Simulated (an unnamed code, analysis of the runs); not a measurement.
# A homologous series of junctions, from trans-(CH=CH)1 chain with thiolate ends, between Au (111) faces with adatoms, part 2 of 5

Wanted: G and thermopower along the series, and a fit against length.

unnamed code; DFT PBE, plane waves, PAW; relaxation of a junction, electrodes held but for their tips (the session's first sound run).

So far. Step 2 (Relaxation of the scattering region, 80 atoms, molecule …): The largest force component on a free atom ends at 0.044 eV/Å, under the limit of 0.05. The apex atoms end 7.70 Å apart, and their nearest bridge atoms lie at 2.28 Å (Au–S) and 2.28 Å (Au–S).

**3. Transmission between the leads, 80 atoms, molecule oligoene 1, thiolate ends, units 1**

This step: DFT PBE, plane waves, PAW; transmission of a junction between electrodes (unnamed code).

The cell is now read as a scatterer between two semi-infinite leads, named by two sites one period apart. The scattering states in its self-consistent potential are matched to the leads' states at each energy. A mesh across the current samples the surface zone of the faces.

input.yaml reads:

```yaml
crystal:
  lattice:
    - [8.8246926292, 0.0, 0.0]
    - [4.4123463146, 7.6424079975, 0.0]
    - [0.0, 0.0, 28.791690654]
  atoms:
    - { symbol: Au, position: [0.722222222, 0.722222222, 3.0e-10] }
    - { symbol: Au, position: [0.722222222, 0.055555556, 3.0e-10] }
    - { symbol: Au, position: [0.722222222, 0.388888889, 3.0e-10] }
    - { symbol: Au, position: [0.055555556, 0.722222222, 3.0e-10] }
    - { symbol: Au, position: [0.055555556, 0.055555556, 3.0e-10] }
    - { symbol: Au, position: [0.055555556, 0.388888889, 3.0e-10] }
    - { symbol: Au, position: [0.388888889, 0.722222222, 3.0e-10] }
    - { symbol: Au, position: [0.388888889, 0.055555556, 3.0e-10] }
    - { symbol: Au, position: [0.388888889, 0.388888889, 3.0e-10] }
    - { symbol: Au, position: [0.833333333, 0.833333333, 0.0834191073] }
    - { symbol: Au, position: [0.833333333, 0.166666667, 0.0834191073] }
    - { symbol: Au, position: [0.833333333, 0.5, 0.0834191073] }
    - { symbol: Au, position: [0.166666667, 0.833333333, 0.0834191073] }
    - { symbol: Au, position: [0.166666667, 0.166666667, 0.0834191073] }
    - { symbol: Au, position: [0.166666667, 0.5, 0.0834191073] }
    - { symbol: Au, position: [0.5, 0.833333333, 0.0834191073] }
    - { symbol: Au, position: [0.5, 0.166666667, 0.0834191073] }
    - { symbol: Au, position: [0.5, 0.5, 0.0834191073] }
    - { symbol: Au, position: [0.944444444, 0.944444444, 0.1668382143] }
    - { symbol: Au, position: [0.944444444, 0.277777778, 0.1668382143] }
    - { symbol: Au, position: [0.944444444, 0.611111111, 0.1668382143] }
    - { symbol: Au, position: [0.277777778, 0.944444444, 0.1668382143] }
    - { symbol: Au, position: [0.277777778, 0.277777778, 0.1668382143] }
    - { symbol: Au, position: [0.277777778, 0.611111111, 0.1668382143] }
    - { symbol: Au, position: [0.611111111, 0.944444444, 0.1668382143] }
    - { symbol: Au, position: [0.611111111, 0.277777778, 0.1668382143] }
    - { symbol: Au, position: [0.611111111, 0.611111111, 0.1668382143] }
    - { symbol: Au, position: [0.055555556, 0.055555556, 0.2502573213] }
    - { symbol: Au, position: [0.055555556, 0.388888889, 0.2502573213] }
    - { symbol: Au, position: [0.055555556, 0.722222222, 0.2502573213] }
    - { symbol: Au, position: [0.388888889, 0.055555556, 0.2502573213] }
    - { symbol: Au, position: [0.388888889, 0.388888889, 0.2502573213] }
    - { symbol: Au, position: [0.388888889, 0.722222222, 0.2502573213] }
    - { symbol: Au, position: [0.722222222, 0.055555556, 0.2502573213] }
    - { symbol: Au, position: [0.722222222, 0.388888889, 0.2502573213] }
    - { symbol: Au, position: [0.722222222, 0.722222222, 0.2502573213] }
    - { symbol: Au, position: [0.4998166537, 0.4998702474, 0.3245298351] }
    - { symbol: S, position: [0.4181649481, 0.441407097, 0.3943516404] }
    - { symbol: C, position: [0.5140624485, 0.5060351294, 0.4351039656] }
    - { symbol: C, position: [0.4859375515, 0.4939648706, 0.481476928] }
    - { symbol: S, position: [0.5818350519, 0.558592903, 0.5222292532] }
    - { symbol: H, position: [0.5988887706, 0.5570024898, 0.4244383941] }
    - { symbol: H, position: [0.4011112294, 0.4429975102, 0.4921424995] }
    - { symbol: Au, position: [0.5001833463, 0.5001297526, 0.5920510584] }
    - { symbol: Au, position: [0.277777778, 0.277777778, 0.6663235723] }
    - { symbol: Au, position: [0.277777778, 0.611111111, 0.6663235723] }
    - { symbol: Au, position: [0.277777778, 0.944444444, 0.6663235723] }
    - { symbol: Au, position: [0.611111111, 0.277777778, 0.6663235723] }
    - { symbol: Au, position: [0.611111111, 0.611111111, 0.6663235723] }
    - { symbol: Au, position: [0.611111111, 0.944444444, 0.6663235723] }
    - { symbol: Au, position: [0.944444444, 0.277777778, 0.6663235723] }
    - { symbol: Au, position: [0.944444444, 0.611111111, 0.6663235723] }
    - { symbol: Au, position: [0.944444444, 0.944444444, 0.6663235723] }
    - { symbol: Au, position: [0.388888889, 0.388888889, 0.7497426793] }
    - { symbol: Au, position: [0.388888889, 0.722222222, 0.7497426793] }
    - { symbol: Au, position: [0.388888889, 0.055555556, 0.7497426793] }
    - { symbol: Au, position: [0.722222222, 0.388888889, 0.7497426793] }
    - { symbol: Au, position: [0.722222222, 0.722222222, 0.7497426793] }
    - { symbol: Au, position: [0.722222222, 0.055555556, 0.7497426793] }
    - { symbol: Au, position: [0.055555556, 0.388888889, 0.7497426793] }
    - { symbol: Au, position: [0.055555556, 0.722222222, 0.7497426793] }
    - { symbol: Au, position: [0.055555556, 0.055555556, 0.7497426793] }
    - { symbol: Au, position: [0.5, 0.5, 0.8331617863] }
    - { symbol: Au, position: [0.5, 0.833333333, 0.8331617863] }
    - { symbol: Au, position: [0.5, 0.166666667, 0.8331617863] }
    - { symbol: Au, position: [0.833333333, 0.5, 0.8331617863] }
    - { symbol: Au, position: [0.833333333, 0.833333333, 0.8331617863] }
    - { symbol: Au, position: [0.833333333, 0.166666667, 0.8331617863] }
    - { symbol: Au, position: [0.166666667, 0.5, 0.8331617863] }
    - { symbol: Au, position: [0.166666667, 0.833333333, 0.8331617863] }
    - { symbol: Au, position: [0.166666667, 0.166666667, 0.8331617863] }
    - { symbol: Au, position: [0.611111111, 0.611111111, 0.9165808933] }
    - { symbol: Au, position: [0.611111111, 0.944444444, 0.9165808933] }
    - { symbol: Au, position: [0.611111111, 0.277777778, 0.9165808933] }
    - { symbol: Au, position: [0.944444444, 0.611111111, 0.9165808933] }
    - { symbol: Au, position: [0.944444444, 0.944444444, 0.9165808933] }
    - { symbol: Au, position: [0.944444444, 0.277777778, 0.9165808933] }
    - { symbol: Au, position: [0.277777778, 0.611111111, 0.9165808933] }
    - { symbol: Au, position: [0.277777778, 0.944444444, 0.9165808933] }
    - { symbol: Au, position: [0.277777778, 0.277777778, 0.9165808933] }
kpoints:
  mp_grid: { grid: [4, 4, 1] }
scf:
  occupations: { method: fermi_dirac, width: 0.1 }
hamiltonian:
  xc: pbe
output:
  transmission: { leads: [[71, 0]], e_range: [-0.7, 0.7], de: 0.035, kmesh: [4, 4] }
  dos: { projected: true, e_range: [-5, 4] }
  write_potential: true
  write_density: true
  volumetric_format: npy
```

On the command line:

```bash
$ dft run input.yaml --threads 16 --pin off --max-ram 61440MiB --backend cuda --events-out ev --progress --plain --runs-dir out --max-vram 78GiB
```

Numbers of over 12 decimals in the logs are rounded to 6 here.

The log of the run:

```text
[...]
Crystal: 80 atoms, lattice volume = 1941.766 Å³
Basis set: ecut = 420 eV, 37939 PW (Γ)
Bands: 857, of which v1, the nominal top of the filled ones, is band 714 counted from 1 (713 counted from 0)
Symmetry: 2 space group operations
[...]
k-points: 10 of 16
[...]
SCF iter   1: F=—  HF=-975381.792059 eV  |F-HF|=—  |Δ(HF+E_count)|=         —  Δρ=5.26e-3  dr2=2.14e1  ethr=1.77e-3  ⟨swp⟩=6.0  Hψ=32691  notcnv=0  defer=465
[...]
SCF iter   6: F=—  HF=-975381.361026 eV  |F-HF|=—  |Δ(HF+E_count)|=   1.48e-3  Δρ=3.34e-5  dr2=5.17e-5  ethr=3.86e-8  ⟨swp⟩=2.0  Hψ=11761  notcnv=0  defer=958
[...]
SCF iter   9: F=—  HF=-975381.382901 eV  |F-HF|=—  |Δ(HF+E_count)|=   2.86e-7  Δρ=4.47e-6  dr2=7.73e-7  ethr=1.49e-10  ⟨swp⟩=2.0  Hψ=11740  notcnv=0  defer=928
[...]
SCF iter  11: F=-975381.382901 eV  HF=-975381.382901 eV  |F-HF|=1.44e-8  |Δ(HF+E_count)|=   8.61e-9  Δρ=7.06e-7  dr2=2.07e-8  ethr=7.00e-12  ⟨swp⟩=13.0  Hψ=39558  notcnv=0
SCF 1 converged in 11 iterations: F = -975381.382901 eV  dr2 = 2.07e-8
[...]
transmission: 45 of 450 steps passed
transmission: 96 of 450 steps passed
[...]
transmission: 450 of 450 steps passed
[...]
SCF converged after 11 iterations
[...]
--- Transmission ---
  basis      : 595 plane waves across, 45 finite elements along
  points     : 10, standing for a mesh of 4 x 4
  on the GPU : 10 of these points
  filling    : by the input's occupations and mesh, since the crystals that have channels conduct as metals do. If one of these is a semiconductor, that mesh has misplaced its level
  energies   : 41 from -0.700000 to 0.700000 eV about the Fermi level, 0.035000 eV apart; the leads are filled to 0.000000 eV, and channels, transmission and decay are at 0.000000 eV
  crystal 0  : Au9, at the sites [71, 0], period 2.4018 Å, over 19.21 Å; its Hamiltonian steps by up to 23.1 meV
    offset         : up to 0.0000 Å between an atom of the period and one for which it stands
    filled         : 2.0 meV over the level at which it is neutral
    channels       : 7.687500e0 a spin
    conductance    : 8.8280e14 S/m² at 300 K; may be off by some 0.0 % by where its bands' edges are placed, 11.4 % from the k-mesh, 0.0 % from the distance to neutral
  junction   : crystal 0 to crystal 0, -0.50 to 25.89 Å
    transmission   : 8.579253e-1 a spin
    conductance    : 9.2038e13 S/m² at 300 K (8.4901e13 on every other point, 9.1623e13 on every other energy)
    error estimate : 0.5 % from the energy spacing and 0.2 % from band edges of the leads and from resonances (wavevectors taken as independent; lower de), 12.5 % from the k-mesh, 23.0 % from the steps of its leads' Hamiltonians or their offsets (lay more layers), 0.7 % from the distance to neutral
    resistance     : 9.7328e-3 Ω µm² beyond half of each lead's own
```

Elapsed: 2.8 min, on 1 × NVIDIA GB200 with 16 threads of Arm Neoverse V2, shared host; peak memory 17 GiB.

This step gave:

```yaml
energy_at_zero_smearing: -975380.8705 eV
transmission_at_the_energy_nearest_the_fermi_level_one_spin: 0.8579
step_of_the_lead_s_hamiltonian: 23.1 meV
conductance_of_the_junction: 0.8011 G₀
conductance_of_the_bulk_lead_a_3x3_cell_mean_over_the_mesh: 7.684 G₀
channels_of_the_bulk_lead_one_spin_mean_over_the_mesh: 7.688
```

The transmission, one spin by energy, zero at the Fermi level:

| energy (eV) | transmission, one spin |
| --- | --- |
| -0.700 | 0.0565 |
| -0.630 | 0.0621 |
| -0.560 | 0.0702 |
| -0.490 | 0.0826 |
| -0.420 | 0.106 |
| -0.350 | 0.142 |
| -0.315 | 0.171 |
| -0.245 | 0.271 |
| -0.175 | 0.446 |
| -0.105 | 0.784 |
| -0.035 | 0.963 |
| 0.000 | 0.858 |
| 0.035 | 0.682 |
| 0.105 | 0.377 |
| 0.175 | 0.214 |
| 0.245 | 0.137 |
| 0.315 | 0.141 |
| 0.350 | 0.159 |
| 0.420 | 0.0624 |
| 0.490 | 0.0423 |
| 0.560 | 0.0335 |
| 0.630 | 0.0278 |
| 0.700 | 0.0238 |

Table of open channels of the lead, one spin by energy, zero at the Fermi level:

| energy (eV) | open channels of the lead, one spin |
| --- | --- |
| -0.700 | 5.69 |
| -0.665 | 5.81 |
| -0.595 | 5.81 |
| -0.560 | 5.81 |
| -0.490 | 5.81 |
| -0.455 | 5.81 |
| -0.420 | 6.56 |
| -0.350 | 6.56 |
| -0.315 | 7.31 |
| -0.280 | 7.69 |
| -0.210 | 7.69 |
| -0.175 | 7.69 |
| -0.105 | 7.69 |
| -0.070 | 7.69 |
| -0.035 | 7.69 |
| 0.000 | 7.69 |
| 0.035 | 7.69 |
| 0.070 | 7.69 |
| 0.105 | 7.69 |
| 0.175 | 7.69 |
| 0.210 | 7.31 |
| 0.280 | 7.31 |
| 0.315 | 7.31 |
| 0.350 | 7.31 |
| 0.420 | 7.31 |
| 0.455 | 7.31 |
| 0.490 | 7.31 |
| 0.560 | 7.31 |
| 0.595 | 7.31 |
| 0.665 | 7.31 |
| 0.700 | 7.31 |

The planar mean of the electrostatic potential energy, less the Fermi level oscillates, so the rows of the table below give means over windows of 1 Å about each position, cut where the curve ends. Its maxima inside the range that stand out by 2 % of the span (Å: eV): 1.2: 0.875, 3.6: 0.935, 6.0: 0.948, 10.5: 4.37, 13.1: 4.29, 16.0: 4.41, 20.4: 0.890, 22.9: 0.724, 25.0: 0.516, 27.5: 0.738. Its minima: 2.4: -16.2, 4.9: -16.1, 7.3: -15.6, 12.4: 3.17, 14.0: 3.18, 19.1: -16, 21.6: -16.2, 24.0: -16.1, 26.5: -16.0.

The planar mean of the electrostatic potential energy, less the Fermi level by z; means over each step:

z (Å), planar mean of the electrostatic potential energy, less the Fermi level (eV) and a bar from the least value:
```
        0      -13.8 
        1       -2.7 ###################
        2      -10.8 #####
        3       -7.9 ##########
        4       -4.8 ###############
        5      -13.1 #
        6       -1.6 ####################
        7      -13.0 #
        8       -4.1 ################
        9        2.8 ############################
       10        3.7 #############################
       11        3.7 #############################
       12        3.3 #############################
       13        3.9 ##############################
       14        3.4 #############################
       15        3.4 #############################
       16        4.0 ##############################
       17        2.9 ############################
       18        0.8 #########################
       19      -12.9 ##
       20       -4.5 ################
       21       -8.2 ##########
       22      -10.7 #####
       23       -2.7 ###################
       24      -13.9 
       25       -2.3 ###################
       26      -11.1 #####
       27       -7.7 ##########
       28       -5.0 ###############
```

By hand: the program gives 9.2038 × 10^13 S/m² over the cell's cross-section of 67.44 Å² = 6.744 × 10^-19 m², so one cell conducts 6.207 × 10^-5 S. Divided by G0 = 2e²/h = 7.748 × 10^-5 S this is 0.801 G0, a resistance of 16.1 kΩ.

The conductance is 0.801 G₀. The value hangs on where a semilocal functional puts the molecule's levels, which is known only roughly. The lead's Hamiltonian steps by 23.1 meV, which the program lets pass, though it counts in the error estimate. The largest term of the program's error estimate is 23 %, from the steps of its leads' Hamiltonians or their offsets.

**4. Conductance and thermopower from T(E), 80 atoms**

This step: Landauer integrals over the computed T(E), interpolated linearly between its energies (analysis of the runs above).

Conductance and thermopower are moments of T(E) over the thermal window; sliding the window along E stands for a gate that leaves T(E) rigid.

This step gave:

- conductance at 300 K, interpolated from T(E): 0.7962 G₀
- thermopower at 300 K: 23.74 μV/K
- Lorenz number over L0: 0.7979

T(E) held rigid; rough near sharp steps of T(E). Conductance at 300 K against shift of the leads' level:

| shift of the leads' level (eV) | conductance at 300 K (G₀) |
| --- | --- |
| -0.350 | 0.151 |
| -0.300 | 0.200 |
| -0.250 | 0.279 |
| -0.200 | 0.399 |
| -0.150 | 0.572 |
| -0.100 | 0.763 |
| -0.050 | 0.865 |
| 0.000 | 0.796 |
| 0.050 | 0.613 |
| 0.100 | 0.424 |
| 0.150 | 0.284 |
| 0.200 | 0.196 |
| 0.250 | 0.150 |
| 0.300 | 0.137 |
| 0.350 | 0.126 |

T(E) held rigid; rough near sharp steps of T(E). The thermopower at 300 K by shift of the leads' level:

| shift of the leads' level (eV) | thermopower at 300 K (μV/K) |
| --- | --- |
| -0.350 | -39.7 |
| -0.300 | -47.1 |
| -0.250 | -52.0 |
| -0.200 | -53.0 |
| -0.150 | -46.8 |
| -0.100 | -28.8 |
| -0.050 | -2.80 |
| 0.000 | 23.7 |
| 0.050 | 44.8 |
| 0.100 | 56.4 |
| 0.150 | 58.3 |
| 0.200 | 50.1 |
| 0.250 | 29.1 |
| 0.300 | 11.6 |
| 0.350 | 28.1 |

The two levels move by half the bias each and T(E) is held rigid. Table of current from the zero-bias T(E) by bias:

| bias (V) | current from the zero-bias T(E) (μA) |
| --- | --- |
| 0.000 | 0 |
| 0.100 | 6.02 |
| 0.200 | 11.2 |
| 0.300 | 15.2 |
| 0.400 | 17.9 |
| 0.500 | 19.9 |
| 0.600 | 21.4 |
| 0.700 | 22.6 |
| 0.800 | 23.5 |

By hand, Mott's formula: S = −(π²k²T/3e) d ln T/dE, and π²k²T/3e = 7.33 μV/K × eV at 300 K. The computed T is 0.936 at -0.070 eV and 0.509 at +0.070 eV, so d ln T/dE ≈ -4.35 per eV and S ≈ 31.9 μV/K, against 23.7 from the integrals. The two differ since ln T is not straight over the thermal window.

The thermopower is 23.7 μV/K. The Lorenz ratio is 0.80, where the Wiedemann-Franz law gives 1. These values rest on a semilocal level alignment and on the mesh across the current. Moving the level by up to 0.1 eV either way gives -29 to 56 μV/K.

(Continued in part 3 of 5.)

[Logs are printed without paths, hosts, clocks, repeated set-up lines and the standing remarks that a program may print on its own settings, such as how far it seeks lower states.]

[Hosts, paths, dates, database ids (printed as entryN), source tags and the programs' standing remarks are cut or masked in the printed files.]
